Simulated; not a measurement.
# Pb on Ti(0001), fcc start, 2x2 cell: photoemission fingerprints, part 5 of 7

Aim: how the adsorbate changes the work function, the valence spectrum and the core levels in Pb on Ti(0001), fcc start, 2x2 cell.

DFT, PBE, plane-wave PAW, default files, scalar-relativistic.

So far, work function, upper face (eV): step 2 (the clean face) 4.41; step 3 (relaxation) 4.40; step 4 (bands by layer) 4.40.

In doubt: the core-hole state may not be the lowest, which bears on core levels.

## Step 6: Core holes

This step: DFT, PBE, plane-wave PAW, default files, scalar-relativistic.

XPS shifts tell sites apart. Each chosen atom gets a core hole in a self-consistent pass of its own.

The input, input.yaml:

```yaml
crystal:
  lattice:
    - [5.88, 0.0, 0.0]
    - [2.94, 5.0922293743, 0.0]
    - [0.0, 0.0, 23.825]
  atoms:
    - { symbol: Pb_h, position: [0.3341184431, 0.3323022707, 0.7064581186] }
    - { symbol: Ti, position: [0.000254917, -0.0003698064, 0.6119324189] }
    - { symbol: Ti_h, position: [0.4943913973, 0.0114089757, 0.6039557476] }
    - { symbol: Ti, position: [0.0121902094, 0.4936761168, 0.6040048443] }
    - { symbol: Ti_h, position: [0.4943456887, 0.4937011883, 0.6039935137] }
    - { symbol: Ti, position: [0.8362520915, 0.3276669778, 0.5144904126] }
    - { symbol: Ti, position: [0.3335311985, 0.3330548061, 0.5090917302] }
    - { symbol: Ti, position: [0.8362835379, 0.8356549605, 0.5144725148] }
    - { symbol: Ti, position: [0.328206229, 0.8356769805, 0.5144657575] }
    - { symbol: Ti_h, position: [0.0, 0.0, 0.412381952] }
    - { symbol: Ti, position: [0.5, 0.0, 0.412381952] }
    - { symbol: Ti, position: [0.0, 0.5, 0.412381952] }
    - { symbol: Ti, position: [0.5, 0.5, 0.412381952] }
    - { symbol: Ti, position: [0.833333333, 0.333333333, 0.314795383] }
    - { symbol: Ti, position: [0.333333333, 0.333333333, 0.314795383] }
    - { symbol: Ti, position: [0.833333333, 0.833333333, 0.314795383] }
    - { symbol: Ti, position: [0.333333333, 0.833333333, 0.314795383] }
kpoints:
  mp_grid: { grid: [6, 6, 1] }
scf:
  occupations: { method: fermi_dirac, width: 0.05 }
  n_extra_bands: 14
hamiltonian:
  xc: pbe
  pseudopotentials: { kind: paw }
output:
  forces: true
  write_potential: true
  volumetric_format: []
  core_levels:
    shells: { Pb_h: "4f", Ti_h: "2p" }
    counted_from: fermi_level
    add_spin: false
efield:
  axis: 3
  dipole_correction: true
```

The run is started by

```console
$ dft run input.yaml --threads 8 --pin off --max-ram 20480MiB --backend cpu --events-out ev --progress --plain --runs-dir out
```

Numbers of over 12 decimals in the logs are rounded to 6 here.

The log of the run:

```text
[...]
Crystal: 17 atoms, lattice volume = 713.376 Å³
Basis set: ecut = 420 eV, 13915 PW (Γ), exchange–correlation on 80×80×320 points (8 copies of the dense FFT grid, shifted against one another)
Bands: 117, of which v1, the nominal top of the filled ones, is band 103 counted from 1 (102 counted from 0)
Symmetry: 1 space group operations
[...]
k-points: 20 of 36 (time reversal used)
[...]
SCF iter   1: F=—  HF=-51894.645348 eV  |F-HF|=—  |Δ(HF+E_count)|=         —  Δρ=7.90e-3  dr2=5.62e0  ethr=1.77e-3  p=-0.032 e·Å  D=-8.24e-3 V/Å  ΔV_dip=0.20 eV  dr2_dipole=2.05e0  V_vac-E_F(+/−)=4.38/4.19 eV  ⟨swp⟩=8.4  Hψ=11390  notcnv=0
[...]
SCF iter  10: F=-51894.584963 eV  HF=-51894.584963 eV  |F-HF|=3.39e-9  |Δ(HF+E_count)|=   4.28e-8  Δρ=1.18e-6  dr2=1.79e-8  ethr=4.85e-11  p=0.010 e·Å  D=2.44e-3 V/Å  ΔV_dip=-0.06 eV  dr2_dipole=1.28e-10  V_vac-E_F(+/−)=4.40/4.46 eV  ⟨swp⟩=17.6  Hψ=18095  notcnv=0
[...]
SCF 1 converged in 10 iterations: F = -51894.584963 eV  dr2 = 1.79e-8
[...]
── core hole 1/4: 4f of Pb_h 0 ──
── 4f of Pb_h 0: 136.739 eV over the cell without the hole, in 13 iterations ──
── core hole 2/4: 2p of Ti_h 2 ──
── 2p of Ti_h 2: 453.877 eV over the cell without the hole, in 13 iterations ──
── core hole 3/4: 2p of Ti_h 4 ──
── 2p of Ti_h 4: 453.878 eV over the cell without the hole, in 13 iterations ──
── core hole 4/4: 2p of Ti_h 9 ──
── 2p of Ti_h 9: 453.930 eV over the cell without the hole, in 13 iterations ──
SCF converged after 10 iterations
Free energy (F): -51894.584963 eV
[...]
Internal energy: -51894.354668 eV  (E = F + TS)
E sigma→0 (E₀):  -51894.469816 eV
Entropy (-TS):   -0.230295 eV (-13.547 meV/atom)
Fermi energy:    3.257866 eV
Dipole field:    D = 0.002445 V/Å  (p = 0.009639 e·Å, saw-weighted, corrected)
Work function:   Φ+ = 4.3989 eV   Φ− = 4.4570 eV
[...]
--- Forces (eV/Å), atoms counted from 1 ---
  atom   1  Pb_h    -0.00036651     0.00105236     0.00410431
  atom   2  Ti       0.00036873     0.00019440    -0.00139339
  atom   3  Ti_h    -0.00004819    -0.00012523     0.00239167
  atom   4  Ti      -0.00171797     0.00088623     0.00230872
  atom   5  Ti_h     0.00095539     0.00059187     0.00170529
  atom   6  Ti      -0.00010502    -0.00067076    -0.00146640
  atom   7  Ti       0.00023506     0.00080445    -0.00280448
  atom   8  Ti       0.00056727     0.00052986    -0.00120318
  atom   9  Ti      -0.00085893     0.00033047    -0.00061830
  atom  10  Ti_h     0.00012276    -0.00030936    -0.35679188
  atom  11  Ti       0.00025546    -0.09716077    -0.63578254
  atom  12  Ti      -0.08343015     0.04738726    -0.63454783
  atom  13  Ti       0.08377100     0.04739897    -0.63478980
  atom  14  Ti       0.00003662     0.02730118     0.57451722
  atom  15  Ti       0.00006263    -0.00023719     0.53561372
  atom  16  Ti      -0.02393726    -0.01396231     0.57441766
  atom  17  Ti       0.02408861    -0.01401219     0.57440284
  max |Σ_I F_I| component: 6.37e-5 eV/Å
--- Band table (eV; the first three rows and the last of 20) ---
  k-point 0: bands = [... 99 lower, 3.4141, 3.5229, 3.5234, 3.5940, 3.7095, 3.8313, 3.8997, 3.9003, ... 10 higher]
  k-point 1: bands = [... 99 lower, 3.3175, 3.4449, 3.4542, 3.4750, 3.5724, 3.6354, 3.7359, 3.8217, ... 10 higher]
  k-point 2: bands = [... 99 lower, 3.0443, 3.1955, 3.2499, 3.2535, 3.2993, 3.3800, 3.4569, 3.5071, ... 10 higher]
  k-point 19: bands = [... 99 lower, 2.7753, 2.9499, 2.9578, 3.0502, 3.1317, 3.2099, 3.2701, 3.3640, ... 10 higher]
--- Core levels from the Fermi level (as output.core_levels.counted_from types it; a hole's nearest image at 5.9 Å) ---
  the holes have no spin, as output.core_levels.add_spin types it
  atom         alike  shell      binding/eV   shift/eV difference/eV images/eV   SCF
  Pb_h 0           1     4f         136.739     +0.000       136.739         –    13
  Ti_h 2           1     2p         453.877     +0.000       453.877         –    13
  Ti_h 4           1     2p         453.878     +0.001       453.878         –    13
  Ti_h 9           1     2p         453.930     +0.053       453.930         –    13
  the dataset of Pb_h with a 4f hole: scattering error 0.001 eV; free atom: scalar-relativistic, large and small components
  the two lines of Pb_h's 4f: 4f5/2 +2.749 eV and 4f7/2 -2.062 eV off its levels, 3 : 4 in strength
  the dataset of Ti_h with a 2p hole: scattering error 0.003 eV; free atom: scalar-relativistic, large and small components
  the two lines of Ti_h's 2p: 2p1/2 +3.743 eV and 2p3/2 -1.871 eV off its levels, 1 : 2 in strength
```

The job ended after 3.8 min (8 threads of Arm Neoverse V2, shared host; peak memory 3.8 GiB).

Levels are total-energy differences with one electron taken from the core. The electron goes to the Fermi level, so the difference is a binding energy from E_F. The hole's nearest image is 5.9 Å away, and the holes carry no spin, so absolute levels are rough.

| atom | region | shell | level (eV) | shift (eV) | potential at nucleus, shift (V) | j lines (eV) | doubts |
| --- | --- | --- | --- | --- | --- | --- | --- |
| Pb1 | adsorbate | 4f | 136.74 | - | +0.00 | 139.49 / 134.68 | - |
| Ti3 | layer 1 | 2p | 453.88 | -0.05 | +0.06 | 457.62 / 452.01 | - |
| Ti5 | layer 1 | 2p | 453.88 | -0.05 | +0.06 | 457.62 / 452.01 | - |
| Ti10 | layer 3 | 2p | 453.93 | +0.00 | +0.00 | 457.67 / 452.06 | - |

Levels of p, d and f shells are means over their two j lines, weighted by degeneracy; the splitting comes from the atom's own solve. Shifts count from the last listed atom of each element. A higher potential at the nucleus binds core electrons more tightly, so that column is a rough initial-state shift.

The Ti 2p lines of the listed atoms alone (other atoms of the cell aren't counted), as Gaussians 0.8 eV wide, no depth weighting. Intensity against Ti 2p level; read off at these points:

| Ti 2p level (eV) | intensity (%) |
| --- | --- |
| 450.750 | 0.0932 |
| 451.000 | 1.11 |
| 451.250 | 7.63 |
| 451.500 | 30.8 |
| 451.750 | 72.4 |
| 452.000 | 99.7 |
| 452.250 | 80.2 |
| 452.500 | 37.6 |
| 452.750 | 10.3 |
| 453.000 | 1.66 |
| 453.250 | 0.156 |
| 453.500 | 0.00856 |
| 453.750 | 2.7e-4 |
| 454.000 | 0 |
| 454.250 | 0 |
| 454.500 | 0 |
| 454.750 | 0 |
| 455.000 | 0 |
| 455.250 | 0 |
| 455.500 | 0 |
| 455.750 | 0 |
| 456.000 | 4.9e-4 |
| 456.250 | 0.0127 |
| 456.500 | 0.191 |
| 456.750 | 1.68 |
| 457.000 | 8.67 |
| 457.250 | 26.2 |
| 457.500 | 46.1 |
| 457.650 | 50.0 |
| 457.750 | 47.3 |
| 458.000 | 28.4 |
| 458.250 | 9.98 |
| 458.500 | 2.05 |
| 458.750 | 0.245 |
| 459.000 | 0.0171 |

[end of part 5 of 7]

[Logs are printed without paths, hosts, clocks, repeated set-up lines and the standing remarks that a program may print on its own settings, such as how far it seeks lower states.]

[Hosts, paths, dates, database ids (printed as entryN), source tags and the programs' standing remarks are cut or masked in the printed files.]

[Maps of the electrostatic potential energy from the program leave out the sawtooth potential of an applied field or a dipole correction, so their vacuum need not be flat; work functions include it.]
